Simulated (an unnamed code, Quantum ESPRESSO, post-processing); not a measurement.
Computed results, one entry a study.

**Au(111) with three reversed steps (a thin twin lamella): ballistic transmission**

The cell holds 15 atoms: 15 Au. Cell: a = 2.949 Å, b = 2.949 Å, c = 36.113 Å, α = 90.0°, β = 90.0°, γ = 60.0°. It derives from Au. Regions: left lead, 6 atoms (6 Au); channel, 3 atoms (3 Au); right lead, 6 atoms (6 Au). The structure is stacked along c, and the current runs across the ab planes.

- method: plane-wave DFT, PBE, JTH PAW pseudopotentials (and 3 further levels or steps)
- program: Quantum ESPRESSO 7.5, the unnamed code and post-processing
- settings of one run: cutoff 45 Ry, smearing, Marzari-Vanderbilt smearing, smearing width 0.01 Ry, SCF threshold 1.00e-7 Ry, jth-pbe-2.0 potentials, 9×9×1 k-mesh, mpi ranks 4, pools 4, omp threads 1
- notes: The mean rests on 10 distinct points, the heaviest weighing 0.19, and the mesh was not tested, so even the second digit is unsure. The geometry is as built, not relaxed, and the leads are short. Spin-orbit coupling is left out; depending on the atoms that carry the levels of interest, it can split and shift them by tenths of an eV to an eV or more.
- conductance from T at the Fermi level, a cell (G₀ = 2e²/h): 0.887 G₀
- conductance per area: 913 S/μm²
- lead channels per spin: 0.89
- the same conductance by the unnamed code: 0.883 G₀

The junction conducts 0.887 G₀ a cell at the Fermi level (PBE, JTH PAW). At the Fermi level the junction passes 100 % of what the leads offer, nearly all.

Measured cost of this study's runs, whether or not they are used above (PBE, Au, 15 atoms), on shared hosts:

| program | run | k-mesh | cutoff | hardware | wall time |
| --- | --- | --- | --- | --- | --- |
| unnamed code | SCF and transmission | 9×9×1 | 420 eV | 4 threads of Arm Neoverse V2 | 12 s |

Each time is that of one step. Some steps read the files of earlier runs, which need not all be listed here.

[Hosts, paths, dates, database ids (printed as entryN), source tags and the programs' standing remarks are cut or masked in the printed files.]

[Maps of the electrostatic potential energy from the unnamed code leave out the sawtooth potential of an applied field or a dipole correction, so their vacuum need not be flat; planar profiles and work functions include it.]
